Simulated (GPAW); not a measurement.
# 1T-SbSI monolayer: simulated STM images

What would a tunnelling microscope show on 1T-SbSI monolayer?

Main program and level: GPAW 26.7.0; GPAW, PAW setups; layer in a repeated cell with vacuum, relaxation of atoms and in-plane cell, in the first sound run; inputs show where later runs differ.

## (1) The starting structure

The cell holds 3 atoms: 1 I, 1 Sb and 1 S. Cell: a = 4.137 Å, b = 4.137 Å, c = 16.872 Å, α = 90.0°, β = 90.0°, γ = 120.0°. Vacuum lies along c.

As a file:

```
I Sb S
1.0
     4.13700    0.00000    0.00000
    -2.06850    3.58275    0.00000
     0.00000    0.00000   16.87190
I Sb S
1 1 1
Direct
  0.66667 0.33333 0.41489
  0.00000 0.00000 0.52135
  0.33333 0.66667 0.58511
```

## (2) Relaxation

Forces are removed first; all later runs use this geometry.

Contents of run.py:

```python
import json
import numpy as np
from ase import Atoms
from ase.filters import FrechetCellFilter
from ase.optimize import BFGS
from gpaw import GPAW, PW

slab = Atoms(
    ['I', 'Sb', 'S'],
    positions=[
        [2.06850, 1.19425, 7.00000],
        [0.00000, 0.00000, 8.79610],
        [-0.00000, 2.38850, 9.87193]],
    cell=[[4.137, 0.0, 0.0], [-2.0685, 3.58275, 0.0], [0.0, 0.0, 16.8719]],
    pbc=[True, True, True])

slab.calc = GPAW(mode=PW(600), xc='PBE', kpts={'size': (9, 9, 1), 'gamma': True},
                 occupations={'name': 'fermi-dirac', 'width': 0.05}, nbands='160%',
                 convergence={'density': 1e-05}, maxiter=200,
                 symmetry={'tolerance': 1e-3}, txt='slab.txt')
result = {}
# The in-plane cell is free; stress needs a cell that repeats along all three vectors
path = []
opt = BFGS(FrechetCellFilter(slab, mask=[1, 1, 0, 0, 0, 1]), maxstep=0.2)
opt.attach(lambda: path.append((slab.get_potential_energy(), slab.positions.tolist(), slab.get_forces().tolist())))
result['relaxed'] = bool(opt.run(fmax=0.02, steps=45))
result['path'] = path
result['cell'] = slab.cell.tolist()
print('in-plane lattice', slab.cell.cellpar().round(4)[[0, 1, 5]])
energy = slab.get_potential_energy()
fermi = slab.calc.get_fermi_level()
v = slab.calc.get_electrostatic_potential().mean((0, 1)) - fermi
n = slab.calc.get_pseudo_density().mean((0, 1))
L = slab.cell[2, 2]
z = np.arange(len(v)) * L / len(v)
low, high = slab.positions[:, 2].min(), slab.positions[:, 2].max()
below, above = np.interp([low - 4.8, high + 4.8], z, v)
slopes = [np.interp(x, z, np.gradient(v, z)) for x in (low - 4.8, high + 4.8)]
eps = np.array([[slab.calc.get_eigenvalues(k, s) for k in range(len(slab.calc.get_ibz_k_points()))]
                for s in range(slab.calc.get_number_of_spins())]) - fermi
top, bottom = eps[eps < 0].max(), eps[eps > 0].min()
dipole = slab.get_dipole_moment()[2]
print(f'energy {energy:.4f} eV, Fermi level {fermi:.4f} eV, dipole {dipole:.5f} e A')
print(f'potential 4.8 A off the faces, from the Fermi level: lower {below:.4f} eV, upper {above:.4f} eV')
print(f'slope of the potential there: lower {slopes[0]:.5f}, upper {slopes[1]:.5f} eV/A')
print(f'nearest levels on the mesh: {top:.4f} and {bottom:.4f} eV')
print('magnetic moment', round(slab.get_magnetic_moment(), 3))
result.update(energy=energy, fermi=fermi, dipole=dipole, below=below, above=above, slopes=slopes, edges=[top, bottom],
              z=z.tolist(), v=v.tolist(), n=n.tolist(), positions=slab.positions.tolist(),
              forces=slab.get_forces(apply_constraint=False).tolist(), moments=slab.get_magnetic_moments().tolist())
json.dump(result, open('result.json', 'w'))
```

Started as:

```bash
$ OMP_NUM_THREADS=1 OPENBLAS_NUM_THREADS=1 python run.py
```

The log of the run:

```text
Step          Energy          fmax
BFGS:    0      -10.391527        1.898100
BFGS:    1      -10.488135        1.575034
BFGS:    2      -10.703361        0.474457
BFGS:    3      -10.718402        0.351217
BFGS:    4      -10.729372        0.410243
BFGS:    5      -10.748232        0.467310
BFGS:    6      -10.773235        0.423261
BFGS:    7      -10.792328        0.254259
BFGS:    8      -10.800580        0.119545
BFGS:    9      -10.801567        0.084701
BFGS:   10      -10.801750        0.059712
BFGS:   11      -10.801920        0.013294
in-plane lattice [  4.0838   4.0838 120.    ]
energy -10.8019 eV, Fermi level -1.2626 eV, dipole -0.04818 e A
potential 4.8 A off the faces, from the Fermi level: lower 5.0186 eV, upper 5.1556 eV
slope of the potential there: lower -0.03593, upper -0.03575 eV/A
nearest levels on the mesh: -0.8337 and 0.7397 eV
magnetic moment 0.0
```

It took 4.5 min on 1 thread of INTEL XEON PLATINUM 8581C at 2.10GHz (Emerald Rapids), shared host; peak memory 0.39 GiB.

Numbers from this step:

```
dipole along the normal                    : -0.04818 e·Å
levels nearest the Fermi level on the mesh : -0.8337, 0.7397 eV from the Fermi level
```

Table of electrostatic potential energy of an electron (without an applied field's), less the Fermi level, planar mean by z:

| z (Å) | electrostatic potential energy of an electron (without an applied field's), less the Fermi level, planar mean (eV) |
| --- | --- |
| 0 | 5.09 |
| 1 | 5.05 |
| 2 | 5.01 |
| 3 | 4.98 |
| 4 | 4.93 |
| 5 | 4.57 |
| 6 | -1.54 |
| 7 | -10.8 |
| 8 | -1.63 |
| 9 | -13.5 |
| 10 | -10.5 |
| 11 | 2.96 |
| 12 | 5.15 |
| 13 | 5.22 |
| 14 | 5.19 |
| 15 | 5.15 |
| 16 | 5.12 |

The pseudo valence density, planar mean oscillates, so the rows of the table below give means over windows of 1 Å about each position, cut where the curve ends. Its maxima inside the range that stand out by 2 % of the span (Å: e/Å³): 6.2: 0.263, 7.2: 0.288, 8.8: 1.10. Its minima: 6.7: 0.128, 7.9: 0.193.

Table of pseudo valence density, planar mean by z; means over each step:

z (Å), pseudo valence density, planar mean (e/Å³) and a bar:
```
        3       0.00 
        4       0.00 
        5       0.02 #
        6       0.19 #######
        7       0.22 ########
        8       0.28 ###########
        9       0.77 ##############################
       10       0.31 ############
       11       0.13 #####
       12       0.01 
       13       0.00 
       14       0.00
```

The relaxation lowered the energy of the cell by 0.410 eV (energies extrapolated to zero smearing; the optimiser's log prints free energies). The largest force left on a free atom is 0.013 eV/Å.

## (3) The slab's potential

With the geometry fixed, the planar mean of the potential gives the vacuum level on each side.

This step: GPAW, PAW setups; slab in vacuum (GPAW 26.7.0).

The cell differs from the one that the last finished run ended in (c 16.872 → 17.446 Å).

Contents of run.py:

```python
import json
import numpy as np
from ase import Atoms
from ase.dft.stm import STM
from gpaw import GPAW, PW

slab = Atoms(
    ['I', 'Sb', 'S'],
    positions=[
        [2.04192, 1.17891, 7.00000],
        [0.00000, -0.00000, 9.13938],
        [0.00000, 2.35781, 10.44610]],
    cell=[[4.08384, 0.0, 0.0], [-2.04192, 3.53672, 0.0], [0.0, 0.0, 17.4461]],
    pbc=[True, True, False])

slab.calc = GPAW(mode=PW(400), xc='PBE', kpts={'size': (9, 9, 1), 'gamma': True},
                 occupations={'name': 'fermi-dirac', 'width': 0.05}, nbands='160%',
                 convergence={'density': 1e-05}, maxiter=200,
                 poissonsolver={'dipolelayer': 'xy'},
                 symmetry={'tolerance': 1e-3}, txt='slab.txt')
result = {}
energy = slab.get_potential_energy()
fermi = slab.calc.get_fermi_level()
v = slab.calc.get_electrostatic_potential().mean((0, 1)) - fermi
n = slab.calc.get_pseudo_density().mean((0, 1))
L = slab.cell[2, 2]
z = np.arange(len(v)) * L / len(v)
low, high = slab.positions[:, 2].min(), slab.positions[:, 2].max()
below, above = np.interp([low - 4.8, high + 4.8], z, v)
slopes = [np.interp(x, z, np.gradient(v, z)) for x in (low - 4.8, high + 4.8)]
eps = np.array([[slab.calc.get_eigenvalues(k, s) for k in range(len(slab.calc.get_ibz_k_points()))]
                for s in range(slab.calc.get_number_of_spins())]) - fermi
top, bottom = eps[eps < 0].max(), eps[eps > 0].min()
dipole = slab.get_dipole_moment()[2]
print(f'energy {energy:.4f} eV, Fermi level {fermi:.4f} eV, dipole {dipole:.5f} e A')
print(f'potential 4.8 A off the faces, from the Fermi level: lower {below:.4f} eV, upper {above:.4f} eV')
print(f'slope of the potential there: lower {slopes[0]:.5f}, upper {slopes[1]:.5f} eV/A')
print(f'nearest levels on the mesh: {top:.4f} and {bottom:.4f} eV')
print('magnetic moment', round(slab.get_magnetic_moment(), 3))
result.update(energy=energy, fermi=fermi, dipole=dipole, below=below, above=above, slopes=slopes, edges=[top, bottom],
              z=z.tolist(), v=v.tolist(), n=n.tolist(), positions=slab.positions.tolist(),
              forces=slab.get_forces(apply_constraint=False).tolist(), moments=slab.get_magnetic_moments().tolist())

# Images need the states of the whole zone, up to time reversal
slab.calc = slab.calc.fixed_density(symmetry={'point_group': False}, txt='states.txt', nbands='250%',
                                    convergence={'bands': 'CBM+1.8'})
stm = STM(slab)
result['stm'] = []
for bias in [-2.0, -1.0, 1.5]:
    height = high + 3.0
    current = stm.get_averaged_current(bias, height)
    x, y, h = stm.scan(bias, current)
    i, f = divmod(height / L * stm.ldos.shape[2], 1)
    I = abs((1 - f) * stm.ldos[:, :, int(i)] + f * stm.ldos[:, :, int(i) + 1])
    print(f'bias {bias} V: mean current at 3.0 A {current:.4e}, corrugation {np.ptp(h):.4f} A')
    result['stm'].append(dict(bias=bias, current=current, h=(h - high).tolist(), I=I.tolist()))
json.dump(result, open('result.json', 'w'))
```

The log of the run:

```text
energy -10.6632 eV, Fermi level -1.3911 eV, dipole -0.03275 e A
potential 4.8 A off the faces, from the Fermi level: lower 4.8869 eV, upper 5.2969 eV
slope of the potential there: lower -0.00015, upper 0.00008 eV/A
nearest levels on the mesh: -0.8333 and 0.7386 eV
magnetic moment 0.0
bias -2.0 V: mean current at 3.0 A 3.5303e-05, corrugation 0.5413 A
bias -1.0 V: mean current at 3.0 A 8.6000e-06, corrugation 0.8555 A
bias 1.5 V: mean current at 3.0 A 3.4717e-05, corrugation 0.1940 A
```

Run time: 52 s. Hardware: 1 thread; peak memory 0.39 GiB.

This step gave:

| Property | Result |
| --- | --- |
| dipole along the normal | -0.03275 e·Å |
| levels nearest the Fermi level on the mesh | -0.8333, 0.7386 eV from the Fermi level |
| upper work function | 5.297 eV |
| lower work function | 4.887 eV |
| corrugation -2 | 0.5413 Å |
| corrugation -1 | 0.8555 Å |
| corrugation 1.5 | 0.1940 Å |
| upper ionisation energy | 6.130 eV |

Electrostatic potential energy of an electron (without an applied field's), less the Fermi level, planar mean against z:

| z (Å) | electrostatic potential energy of an electron (without an applied field's), less the Fermi level, planar mean (eV) |
| --- | --- |
| 0.0 | 5.09 |
| 0.5 | 4.89 |
| 1.0 | 4.89 |
| 1.5 | 4.89 |
| 2.0 | 4.89 |
| 2.5 | 4.89 |
| 3.0 | 4.89 |
| 3.5 | 4.89 |
| 4.0 | 4.88 |
| 4.5 | 4.86 |
| 5.0 | 4.75 |
| 5.5 | 4.27 |
| 6.0 | 2.14 |
| 6.5 | -5.55 |
| 7.0 | -15.0 |
| 7.5 | -6.32 |
| 8.0 | -0.526 |
| 8.5 | -4.07 |
| 9.0 | -13.5 |
| 9.5 | -10.5 |
| 10.0 | -6.83 |
| 10.5 | -10.6 |
| 11.0 | -0.403 |
| 11.5 | 4.00 |
| 12.0 | 5.02 |
| 12.5 | 5.24 |
| 13.0 | 5.28 |
| 13.5 | 5.29 |
| 14.0 | 5.30 |
| 14.5 | 5.30 |
| 15.0 | 5.30 |
| 15.5 | 5.30 |
| 16.0 | 5.30 |
| 16.5 | 5.30 |
| 17.0 | 5.30 |

The pseudo valence density, planar mean oscillates, so the rows of the table below give means over windows of 1 Å about each position, cut where the curve ends. Its maxima inside the range that stand out by 2 % of the span (Å: e/Å³): 6.5: 0.264, 7.5: 0.288, 9.0: 1.05. Its minima: 6.9: 0.145, 8.2: 0.192.

Pseudo valence density, planar mean against z; means over each step:

z (Å), pseudo valence density, planar mean (e/Å³) and a bar:
```
        3       0.00 
        4       0.00 
        5       0.01 
        6       0.13 #####
        7       0.21 ########
        8       0.23 #########
        9       0.75 ##############################
       10       0.39 ###############
       11       0.19 ########
       12       0.02 #
       13       0.00 
       14       0.00
```

Tip height over the top atom over a1 and a2. Sample bias -2 V, constant current at the mean current 3.0 Å over the top atom.

Ten even steps from '0' (2.69 Å) to '9' (3.23 Å):
```
01234566777766543210
12345677787776543210
23456788888876543211
34567889998876543212
35678999999876533223
46788999998876432223
56789999998765432234
67789999987765332335
67889999887654322345
67788988776543222345
67788887765432222345
66777776654322122345
56666665543221122345
45555544332211122334
34444333322222222333
33333322222222222223
22222222333333332222
11111223344444332211
00012334555555433210
00123345666665433210
```
Columns: a1 from 0 to 0.95; rows upwards: a2 from 0 to 0.95.

Local density of states summed over the bias window over a1 and a2. Sample bias -2 V, constant height 3.0 Å over the top atom.

Values in units of 1e-5 arbitrary, 12 rows by 16 columns, each cell a mean:
```
1.9 2.1 2.5 3.1 3.7 4.3 4.7 4.9 4.9 4.6 4.1 3.5 2.9 2.4 2.0 1.9
2.3 2.7 3.3 4.1 4.9 5.5 5.8 5.9 5.6 5.1 4.4 3.7 2.9 2.4 2.1 2.0
2.8 3.5 4.3 5.1 6.0 6.5 6.7 6.6 6.0 5.2 4.4 3.6 2.8 2.4 2.2 2.3
3.5 4.3 5.2 6.0 6.8 7.1 7.0 6.6 5.8 4.9 4.0 3.2 2.6 2.4 2.4 2.8
4.0 4.8 5.6 6.4 6.9 6.9 6.6 6.0 5.1 4.3 3.5 2.9 2.5 2.4 2.7 3.1
4.2 4.9 5.6 6.1 6.3 6.2 5.7 5.1 4.2 3.5 2.9 2.5 2.3 2.5 2.8 3.4
4.1 4.6 5.0 5.2 5.2 4.9 4.4 3.9 3.2 2.8 2.4 2.3 2.3 2.5 2.9 3.4
3.6 3.9 4.1 4.2 4.0 3.7 3.4 3.0 2.6 2.4 2.2 2.2 2.3 2.5 2.8 3.2
3.0 3.1 3.2 3.2 3.0 2.9 2.7 2.5 2.3 2.3 2.2 2.2 2.3 2.4 2.6 2.8
2.4 2.4 2.4 2.4 2.4 2.4 2.4 2.4 2.5 2.5 2.5 2.5 2.4 2.4 2.3 2.4
2.0 2.0 2.0 2.1 2.3 2.5 2.7 2.9 3.0 3.1 3.0 2.8 2.6 2.4 2.2 2.1
1.8 1.9 2.0 2.3 2.8 3.1 3.5 3.8 3.9 3.8 3.5 3.2 2.7 2.4 2.1 1.9
```
Columns: a1 from 0 to 0.95; rows upwards: a2 from 0 to 0.95.

Tip height over the top atom over a1 and a2. Sample bias -1 V, constant current at the mean current 3.0 Å over the top atom.

Ten even steps from '_' (2.44 Å) to '@' (3.30 Å):
```
__..::==++**################**++==::..__
..::==++**####%%%%%%%%%%####**++==::..__
::==++**##%%%%@@@@@@@@%%%%##**++==::....
==++**##%%%%@@@@@@@@@@%%%%##**++==::::::
++**##%%%%@@@@@@@@@@@@%%%%##**++--::::--
++####%%@@@@@@@@@@@@@@%%####++==--::--==
**##%%@@@@@@@@@@@@@@@@%%##**++==----==++
**##%%@@@@@@@@@@@@@@%%##**++==--::--==++
####%%@@@@@@@@@@@@%%####**==--::::--==**
####%%@@@@@@@@@@%%####**++==::::::==++**
####%%%%%%%%%%%%####**++==::::::::==++**
**####%%%%%%####****++==::......::==++**
**############**++====::........::====++
++**********++++==--::::......::::--==++
++++++++++++====--::::::....::::::--====
==========------::::::::::::::::::------
::::::::::::::------========------::::::
........::::--======++++++======--::::..
______..::--==++++********++++==--::..__
____..::==++++****######****++++==::..__
```
Columns: a1 from 0 to 0.95; rows upwards: a2 from 0 to 0.95.

Local density of states summed over the bias window over a1 and a2. Sample bias -1 V, constant height 3.0 Å over the top atom.

Ten even steps from '0' (0.27 × 1e-5 arbitrary) to '9' (2.15 × 1e-5 arbitrary):
```
00012234555543221000
00123455666554321000
01234567777654321000
12345678887654321000
12456899998654211001
23567999997653211011
34578999987543210012
35678999876532110112
45678998765421100112
45677877654321000123
45566665543210000123
34555554322100000122
33444433211000000112
22333222110000000112
12222111100000000111
11111110000000000011
00000000111111110000
00000011112221111000
00000112223322211000
00001123344433211000
```
Columns: a1 from 0 to 0.95; rows upwards: a2 from 0 to 0.95.

Tip height over the top atom over a1 and a2. Sample bias 1.5 V, constant current at the mean current 3.0 Å over the top atom.

Values in Å, 12 rows by 16 columns, each cell a mean:
```
3.01 3.00 3.01 3.01 3.02 3.02 3.03 3.03 3.03 3.03 3.02 3.01 3.01 3.00 3.00 3.01
3.00 3.01 3.02 3.03 3.04 3.05 3.06 3.06 3.05 3.04 3.03 3.03 3.01 3.00 3.00 3.00
3.00 3.01 3.03 3.05 3.06 3.07 3.08 3.07 3.06 3.05 3.03 3.02 3.00 2.99 2.99 2.99
3.00 3.02 3.05 3.06 3.08 3.08 3.08 3.08 3.06 3.04 3.01 2.99 2.97 2.97 2.97 2.98
3.00 3.03 3.05 3.07 3.08 3.08 3.07 3.06 3.04 3.01 2.98 2.96 2.94 2.94 2.95 2.97
3.00 3.03 3.05 3.07 3.07 3.07 3.06 3.04 3.00 2.97 2.94 2.92 2.91 2.92 2.94 2.97
3.00 3.03 3.04 3.05 3.05 3.04 3.02 2.99 2.96 2.93 2.91 2.90 2.90 2.91 2.94 2.97
3.00 3.02 3.03 3.03 3.02 3.01 2.98 2.95 2.92 2.90 2.89 2.89 2.90 2.91 2.94 2.97
3.00 3.01 3.02 3.01 3.00 2.98 2.96 2.93 2.90 2.90 2.89 2.89 2.90 2.92 2.95 2.97
3.00 3.00 3.00 3.00 2.99 2.97 2.95 2.93 2.91 2.91 2.91 2.92 2.93 2.95 2.97 2.99
3.01 3.01 3.00 3.00 2.99 2.97 2.96 2.95 2.95 2.95 2.95 2.95 2.96 2.98 2.99 3.00
3.01 3.01 3.00 3.00 2.99 2.99 2.99 2.99 2.99 2.99 2.99 2.99 2.99 3.00 3.00 3.01
```
Columns: a1 from 0 to 0.95; rows upwards: a2 from 0 to 0.95.

[end of part 1 of 2]

[Logs are printed without paths, hosts, clocks, repeated set-up lines and the standing remarks that a program may print on its own settings, such as how far it seeks lower states.]

[Hosts, paths, dates, database ids (printed as entryN), source tags and the programs' standing remarks are cut or masked in the printed files.]
